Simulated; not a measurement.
# 1T-PtSeTe monolayer in a perpendicular field, part 3 of 3

Aim: how the 1T-PtSeTe monolayer screens a field along its normal, and what the field does to its bands. A positive field points along +c.

Plane-wave DFT, PBE-D3(BJ), built-in PAW (the session's first sound run).

So far, gap along the path (eV): step 3 (single point, field 0) 0.958; step 5 (field -0.1 V/Å) 0.960; step 6 (field 0.2 V/Å) 0.953; step 7 (field -0.2 V/Å) 0.962; step 8 (field 0.35 V/Å) 0.950.

**9. Response, atoms held**

This step: plane-wave DFT, PBE-D3(BJ), built-in PAW; response to a field along the normal, atoms held.

The dipoles give the slope, and the difference of two potentials shows where the field is screened.

This step gave:

* equivalent conductor thickness p/(ε₀AE): 5.257 Å
* distance between the outer atoms: 2.733 Å

The dipole of the cell by applied field:

| applied field (V/Å) | dipole of the cell (e·Å) |
| --- | --- |
| -0.200 | -0.131 |
| -0.100 | -0.0935 |
| 0.000 | -0.0563 |
| 0.100 | -0.0191 |
| 0.200 | 0.0182 |
| 0.350 | 0.0743 |

Local field over the applied field, running mean. From the potentials at -0.1 and 0.1 V/Å; running mean over 2.5 Å. Table of local field over applied field by z:

| z (Å) | local field over applied field |
| --- | --- |
| 4.03 | 0.998 |
| 4.32 | 0.997 |
| 4.75 | 0.992 |
| 5.04 | 0.987 |
| 5.47 | 0.971 |
| 5.76 | 0.952 |
| 6.05 | 0.923 |
| 6.48 | 0.849 |
| 6.77 | 0.778 |
| 7.06 | 0.692 |
| 7.49 | 0.549 |
| 7.77 | 0.449 |
| 8.21 | 0.303 |
| 8.49 | 0.215 |
| 8.78 | 0.140 |
| 9.21 | 0.0645 |
| 9.50 | 0.0360 |
| 9.79 | 0.0184 |
| 10.22 | 0.00644 |
| 10.51 | 0.00976 |
| 10.94 | 0.0319 |
| 11.23 | 0.0605 |
| 11.52 | 0.105 |
| 11.95 | 0.206 |
| 12.24 | 0.292 |
| 12.53 | 0.390 |
| 12.96 | 0.542 |
| 13.25 | 0.641 |
| 13.68 | 0.777 |
| 13.97 | 0.850 |
| 14.25 | 0.905 |
| 14.69 | 0.955 |
| 14.97 | 0.974 |
| 15.26 | 0.985 |
| 15.69 | 0.994 |
| 15.98 | 0.996 |
| 16.41 | 0.999 |
| 16.70 | 0.999 |

Electrons, planar mean, per unit field. The induced electron density by z:

z (Å), induced electron density (e/Å³ per V/Å) and a bar from the least value:
```
     4.03    0.00001 ###############
     4.32    0.00002 ###############
     4.75    0.00004 ###############
     5.04    0.00006 ###############
     5.47    0.00014 ################
     5.76    0.00024 ################
     6.05    0.00040 #################
     6.48    0.00082 ###################
     6.77    0.00128 #####################
     7.06    0.00191 ########################
     7.49    0.00295 #############################
     7.77    0.00320 ##############################
     8.21    0.00197 ########################
     8.49    0.00108 ####################
     8.78    0.00104 ####################
     9.21    0.00051 #################
     9.50    0.00028 ################
     9.79   -0.00006 ###############
    10.22   -0.00003 ###############
    10.51   -0.00015 ##############
    10.94    0.00009 ###############
    11.23   -0.00040 #############
    11.52   -0.00072 ###########
    11.95   -0.00127 #########
    12.24   -0.00189 ######
    12.53   -0.00295 #
    12.96   -0.00314 
    13.25   -0.00241 ###
    13.68   -0.00131 #########
    13.97   -0.00081 ###########
    14.25   -0.00049 #############
    14.69   -0.00022 ##############
    14.97   -0.00013 ##############
    15.26   -0.00007 ###############
    15.69   -0.00003 ###############
    15.98   -0.00002 ###############
    16.41   -0.00001 ###############
    16.70    0.00000 ###############
```

The smaller of the gaps on the path and on the k-mesh, counted as 0 under 0.03 eV. The gap by applied field:

| applied field (V/Å) | gap (eV) |
| --- | --- |
| -0.200 | 0.962 |
| -0.100 | 0.960 |
| 0.000 | 0.958 |
| 0.100 | 0.955 |
| 0.200 | 0.953 |
| 0.350 | 0.950 |

By hand: between -0.1 and 0.1 V/Å the dipole changes by 0.07444 e·Å, a slope of 0.3722 e·Å²/V. A perfect conductor of thickness t has p = ε₀AEt, so t = 180.95 × 0.3722 / 12.812 = 5.26 Å (e/ε₀ = 180.95 V·Å, A in Å²).

The induced dipole is that of a conductor 5.26 Å thick.

**10. With spin-orbit coupling**

This step: plane-wave DFT, PBE, fully relativistic PAW with spin-orbit coupling.

Heavy atoms split their bands by spin-orbit coupling, so this run uses fully relativistic files and two-component states.

Input file input.yaml:

```yaml
crystal:
  lattice:
    - [3.8462502114, 0.0, 0.0]
    - [-1.9231251057, 3.3309503924, 0.0]
    - [0.0, 0.0, 20.7330977088]
  atoms:
    - { symbol: Te, position: [0.6666666667, 0.3333333333, 0.4340885345] }
    - { symbol: Pt, position: [0.0, 0.0, 0.5030135617] }
    - { symbol: Se, position: [0.3333333333, 0.6666666667, 0.5659114655] }
kpoints:
  mp_grid: { grid: [12, 12, 1] }
  band_path: { path: [[0, 0, 0], [0.12, 0, 0]], npoints: 24 }
hamiltonian:
  xc: pbe
  pseudopotentials: { kind: paw_fr }
magnetization:
  noncollinear: true
  spin_orbit: true
scf:
  occupations: { method: fermi_dirac, width: 0.02585 }
  convergence: { dr2_threshold: 1.0e-09 }
efield:
  axis: 3
  dipole_correction: true
  ramp_position: 0.97
  ramp_width: 0.06
  amplitude: 0
output:
  write_potential: true
  write_density: true
  volumetric_format: npy
```

Launch:

```bash
dft run input.yaml --threads 2 --pin off --max-ram 3072MiB --backend cpu --events-out ev --progress --plain --runs-dir out
```

Numbers of over 12 decimals in the logs are rounded to 6 here.

The log of the run:

```text
[...]
non-collinear run that drives no moment, with spin-orbit: no starting moment large enough to seed its density (crystal.atoms[].spin), no starting occupations that ask for one, no magnetisation constraint and no magnetic field, so the semilocal B_xc is pinned to zero
Crystal: 3 atoms, lattice volume = 265.626 Å³
Basis set: ecut = 420 eV, 5181 PW (Γ)
Bands: 60, of which v1, the nominal top of the filled ones, is band 50 counted from 1 (49 counted from 0)
Symmetry: 6 space group operations + 6 with time reversal
[...]
k-points: 19 of 144 (time reversal used)
Projection manifold: j_resolved (fully-relativistic pseudo-atomic orbitals)
[...]
SCF iter   1: F=—  HF=-25011.251072 eV  |F-HF|=—  |Δ(HF+E_count)|=         —  Δρ=3.60e-2  dr2=3.89e0  dr2_m=0.00e0 (ungated)  ethr=3.10e-3  |M|=0.00e0 ∫|m|=0.00e0 μB  |m|>n=0.0e0 m-floor=0.0e0 τ_xc=0.0e0  β_m=0.30  p=-0.000 e·Å  D=-5.45e-7 V/Å  ΔV_dip=0.00 eV  dr2_dipole=1.31e-1  V_vac-E_F(+/−)=4.69/4.69 eV  ⟨swp⟩=13.7  Hψ=6490  notcnv=0
[...]
spin=Noncollinear: Resta preconditioning applied to the charge; magnetization (m_x, m_y, m_z) channels mix plain (no charge-response kernel on spin).
SCF iter   2: F=—  HF=-25010.633047 eV  |F-HF|=—  |Δ(HF+E_count)|=   6.18e-1  Δρ=1.50e-2  dr2=4.52e-1  dr2_m=0.00e0 (ungated)  ethr=3.10e-3  |M|=0.00e0 ∫|m|=0.00e0 μB  |m|>n=0.0e0 m-floor=0.0e0 τ_xc=0.0e0  β_m=0.30  p=-0.078 e·Å  D=-5.29e-2 V/Å  ΔV_dip=1.10 eV  dr2_dipole=2.74e-2  V_vac-E_F(+/−)=5.50/4.40 eV  ⟨swp⟩=3.0  Hψ=1813  notcnv=0  defer=100
[...]
SCF iter  12: F=-25010.563407 eV  HF=-25010.563407 eV  |F-HF|=5.24e-10  |Δ(HF+E_count)|=  3.06e-10  Δρ=3.38e-7  dr2=6.06e-10  dr2_m=0.00e0 (ungated)  ethr=2.00e-12  |M|=0.00e0 ∫|m|=0.00e0 μB  |m|>n=0.0e0 m-floor=0.0e0 τ_xc=0.0e0  p=-0.057 e·Å  D=-3.87e-2 V/Å  ΔV_dip=0.80 eV  dr2_dipole=3.61e-12  V_vac-E_F(+/−)=4.97/4.17 eV  ⟨swp⟩=2.9  Hψ=2301  notcnv=0
SCF 1 converged in 12 iterations: F = -25010.563407 eV  dr2 = 6.06e-10
[...]
SCF converged after 12 iterations
Magnetization: |M| = 0.0000 μB,  M = (+0.0000, +0.0000, +0.0000) μB
Absolute magnetization: 0.0000 μB (∫|m|)
  site 0: m = (+0.0000, +0.0000, +0.0000) μB, |m| = 0.0000 μB  (R = 1.09 Å)
  site 1: m = (+0.0000, +0.0000, +0.0000) μB, |m| = 0.0000 μB  (R = 1.06 Å)
  site 2: m = (+0.0000, +0.0000, +0.0000) μB, |m| = 0.0000 μB  (R = 1.06 Å)
Free energy (F): -25010.563407 eV
[...]
Internal energy: -25010.563407 eV  (E = F + TS)
E sigma→0 (E₀):  -25010.563407 eV
Entropy (-TS):   -0.000000 eV (-0.000 meV/atom)
Fermi energy:    -0.025723 eV
Dipole field:    D = -0.038655 V/Å  (p = -0.056743 e·Å, saw-weighted, corrected)
Work function:   Φ+ = 4.9740 eV   Φ− = 4.1726 eV
[...]
--- Band table (eV; the first three rows and the last of 19) ---
  k-point 0: bands = [... 46 lower, -0.7636, -0.7636, -0.3391, -0.3391, 2.0006, 2.0006, 2.1850, 2.1850, ... 6 higher]
  k-point 1: bands = [... 46 lower, -0.8660, -0.7619, -0.4516, -0.4404, 1.5118, 1.5691, 1.9643, 1.9861, ... 6 higher]
  k-point 2: bands = [... 46 lower, -1.0526, -0.7727, -0.6175, -0.6106, 0.6784, 0.6936, 1.7321, 1.7615, ... 6 higher]
  k-point 18: bands = [... 46 lower, -2.0704, -1.9673, -1.9186, -1.7511, 0.3382, 0.4057, 1.1229, 1.1242, ... 6 higher]
```

The job ended after 2.9 min (2 threads of Arm Neoverse N1, shared host; peak memory 1.4 GiB; 5.3 min of CPU time).

Numbers from this step:

| Item | Value |
| --- | --- |
| dipole along the normal | -0.05674 e·Å |
| gap along the path | 1.465 eV |
| smallest direct gap along the path | 1.641 eV |
| step between the vacuum levels | 0.8014 eV |
| gap, the smaller of path and mesh | 0.6674 eV |

The electronic bands at the labelled points (eV, zero at the Fermi level of the run, which the smearing sets inside the gap):

| point | band 47 | band 48 | band 49 | band 50 | band 51 | band 52 | band 53 | band 54 |
| --- | --- | --- | --- | --- | --- | --- | --- | --- |
| Γ | -0.74 | -0.74 | -0.31 | -0.31 | 2.03 | 2.03 | 2.21 | 2.21 |
| halfway | -0.80 | -0.73 | -0.38 | -0.37 | 1.76 | 1.81 | 2.06 | 2.08 |
| end | -0.92 | -0.74 | -0.50 | -0.49 | 1.15 | 1.20 | 1.88 | 1.91 |

The gap is 0.67 eV. The band edges sampled here don't span that gap, so no ionisation energy or affinity is read off.

**11. Spin splitting near the zone centre, field 0**

This step: plane-wave DFT, PBE, fully relativistic PAW with spin-orbit coupling; spin splitting near the zone centre.

Levels that meet at the zone centre are followed outwards; a split that grows in proportion to k gives the Rashba parameter as ΔE/2k.

Numbers from this step:

```
largest split over 2k that stays linear in k : 0.8765 eV Å
```

Groups of levels that meet at the zone centre and whose split, tested at two k, grows in proportion to k or stays under 1 meV; groups that fail this test are left out. Spin splitting, by row:

| level at the first point (eV from the Fermi level) | states | split at k = 0.028 1/A (eV) | split over 2k (eV Å) |
| --- | --- | --- | --- |
| -2.288 | 2 | 0.0281 | 0.4966 |
| -1.445 | 2 | 0.0496 | 0.8765 |
| -0.7379 | 2 | 0.0142 | 0.2509 |
| -0.3134 | 2 | 1.00e-4 | 0 |
| 2.026 | 2 | 0.013 | 0.2297 |

**12. With spin-orbit coupling, field 0.3 V/Å**

This step: plane-wave DFT, PBE, fully relativistic PAW with spin-orbit coupling.

The same in a field along the normal.

Edit input.yaml of step 10 so:

```diff
@@ -26,3 +26,3 @@
   ramp_width: 0.06
-  amplitude: 0
+  amplitude: 0.3
 output:
```

The log of the run:

```text
[...]
Crystal: 3 atoms, lattice volume = 265.626 Å³
Basis set: ecut = 420 eV, 5181 PW (Γ)
Bands: 60, of which v1, the nominal top of the filled ones, is band 50 counted from 1 (49 counted from 0)
Symmetry: 6 space group operations + 6 with time reversal
[...]
k-points: 19 of 144 (time reversal used)
[...]
k-point 1: bands = [... 46 lower, -0.9175, -0.7790, -0.4807, -0.4743, 1.4717, 1.5292, 1.9233, 1.9450, ... 6 higher]
  k-point 2: bands = [... 46 lower, -1.1088, -0.7933, -0.6426, -0.6414, 0.6377, 0.6540, 1.6920, 1.7209, ... 6 higher]
  k-point 18: bands = [... 46 lower, -2.1199, -2.0116, -1.9445, -1.7821, 0.2939, 0.3622, 1.0887, 1.0909, ... 6 higher]
[key lines of the parts left out:]
SCF converged after 11 iterations
Magnetization: |M| = 0.0000 μB,  M = (+0.0000, +0.0000, +0.0000) μB
Free energy (F): -25010.563168 eV
Fermi energy:    -0.062692 eV
Dipole field:    D = 0.037658 V/Å  (p = 0.055279 e·Å, saw-weighted, corrected)
```

Elapsed: 2.9 min, on 2 threads; peak memory 1.4 GiB.

This step gave:

```yaml
dipole_along_the_normal: 0.05528 e·Å
gap_along_the_path: 1.457 eV
smallest_direct_gap_along_the_path: 1.635 eV
gap_the_smaller_of_path_and_mesh: 0.6603 eV
```

The dipole is 0.0553 e·Å, and the gap 0.660 eV.

**13. Spin splitting near the zone centre, field 0.3 V/Å**

This step: plane-wave DFT, PBE, fully relativistic PAW with spin-orbit coupling; spin splitting near the zone centre.

Numbers from this step:

```yaml
largest_split_over_2k_that_stays_linear_in_k: 0.9719 eV Å
```

**14. Varying the input**

This step: plane-wave DFT, PBE-D3(BJ), built-in PAW.

A run with a changed input: it repeats the earlier run at 0.1 V/Å with efield.amplitude from 0.1 to 0.05 and efield.dipole_correction from true to false.

input.yaml, the sections that differ from step 12:

```yaml
kpoints:
  mp_grid: { grid: [12, 12, 1] }
  band_path:
    path: [[0, 0, 0], [0.5, 0, 0], [0.33333333, 0.33333333, 0], [0, 0, 0]]
    npoints: 16
hamiltonian:
  xc: pbe
  dispersion: d3bj
scf:
  occupations: { method: fermi_dirac, width: 0.02585 }
  convergence: { dr2_threshold: 1.0e-10 }
efield:
  axis: 3
  dipole_correction: false
  ramp_position: 0.97
  ramp_width: 0.06
  amplitude: 0.05
# crystal, output: as in step 12
# magnetization: removed
```

The log of the run:

```text
[...]
Crystal: 3 atoms, lattice volume = 265.626 Å³
Basis set: ecut = 420 eV, 5181 PW (Γ)
Bands: 30, of which v1, the nominal top of the filled ones, is band 25 counted from 1 (24 counted from 0)
Symmetry: 6 space group operations
[...]
k-points: 19 of 144 (time reversal used)
[...]
SCF iter   1: F=—  HF=-24974.063661 eV  |F-HF|=—  |Δ(HF+E_count)|=         —  Δρ=2.07e-3  dr2=2.45e-2  ethr=1.77e-3  p=-0.057 e·Å  V_vac-E_F(+/−)=5.20/4.18 eV  ⟨swp⟩=9.6  Hψ=2853  notcnv=0
[...]
SCF iter  10: F=-24974.061673 eV  HF=-24974.061673 eV  |F-HF|=6.18e-11  |Δ(HF+E_count)|=   2.28e-9  Δρ=1.95e-7  dr2=8.38e-11  ethr=1.00e-12  p=-0.051 e·Å  V_vac-E_F(+/−)=5.19/4.18 eV  ⟨swp⟩=7.3  Hψ=2378  notcnv=0
SCF 1 converged in 10 iterations: F = -24974.061673 eV  dr2 = 8.38e-11
[...]
SCF converged after 10 iterations
Free energy (F): -24974.061673 eV
[...]
Internal energy: -24974.061673 eV  (E = F + TS)
E sigma→0 (E₀):  -24974.061673 eV
Fermi energy:    -0.147257 eV
Dipole field:    D = -0.034415 V/Å  (p = -0.050520 e·Å, saw-weighted)
Work function:   not extracted (applied field tilts the vacuum); planar V_es + V_field profile in the machine report
[...]
--- Band table (eV; the first three rows and the last of 19) ---
  k-point 0: bands = [... 21 lower, -2.3978, -1.2750, -0.6162, -0.6162, 2.0835, 2.0835, 3.1766, 4.1742, ... 1 higher]
  k-point 1: bands = [... 21 lower, -2.5327, -1.2103, -0.7692, -0.6465, 1.5423, 1.9590, 3.3967, 4.3773, ... 1 higher]
  k-point 2: bands = [... 21 lower, -2.8849, -1.2381, -0.8569, -0.7992, 0.6663, 1.7409, 3.8263, 4.6767, ... 1 higher]
  k-point 18: bands = [... 21 lower, -3.5792, -2.9703, -2.0734, -1.8994, 0.3526, 1.1101, 4.3330, 6.1257, ... 1 higher]
```

It took 33 s on 2 threads; peak memory 0.54 GiB; 61 s of CPU time.

| quantity | this run | earlier run | difference |
| --- | --- | --- | --- |
| dipole along the normal (e·Å) | -0.05052 | -0.01908 | -0.031 |
| gap along the path (eV) | 0.9572 | 0.9554 | 0.0017 |
| smallest direct gap along the path (eV) | 1.291 | 1.287 | 0.0038 |
| gap on the k-mesh (eV) | 0.9647 | 0.9633 | 0.0015 |

The applied field differs, and the slope found earlier predicts a dipole of -0.0377 e·Å; this run gives -0.0505 e·Å, 0.013 e·Å less.

With the dipole correction off, the periodic images add a field of their own to the typed one.

These numbers are not those of the isolated slab.

**15. Summary of results**

```json
{
 "gap without field": "0.958 eV",
 "ionisation energy, upper face": "5.55 eV",
 "electron affinity, upper face": "4.60 eV",
 "step between the vacuum levels": "0.795 eV",
 "equivalent conductor thickness, atoms held": "5.26 Å",
 "largest split over 2k that stays linear in k at 0 V/Å": "0.876 eV Å",
 "largest split over 2k that stays linear in k at 0.3 V/Å": "0.972 eV Å"
}
```

The induced dipole equals that of a perfect conductor 5.26 Å thick, while the outer atoms lie 2.73 Å apart; an out-of-plane ε follows only once a thickness t is chosen, by 1 − 1/ε = 5.26 Å / t. The two faces differ: the vacuum level above lies 0.80 eV higher than the one below. The gap stays within 0.01 eV of 0.96 eV over the fields run, up to 0.35 V/Å in size. Semilocal functionals give gaps that are too small, and excitons are not included. The field series itself is without spin-orbit coupling.

[Logs are printed without paths, hosts, clocks, repeated set-up lines and the standing remarks that a program may print on its own settings, such as how far it seeks lower states.]

[Hosts, paths, dates, database ids (printed as entryN), source tags and the programs' standing remarks are cut or masked in the printed files.]

[Maps of the electrostatic potential energy from the program leave out the sawtooth potential of an applied field or a dipole correction, so their vacuum need not be flat; planar profiles and work functions include it.]
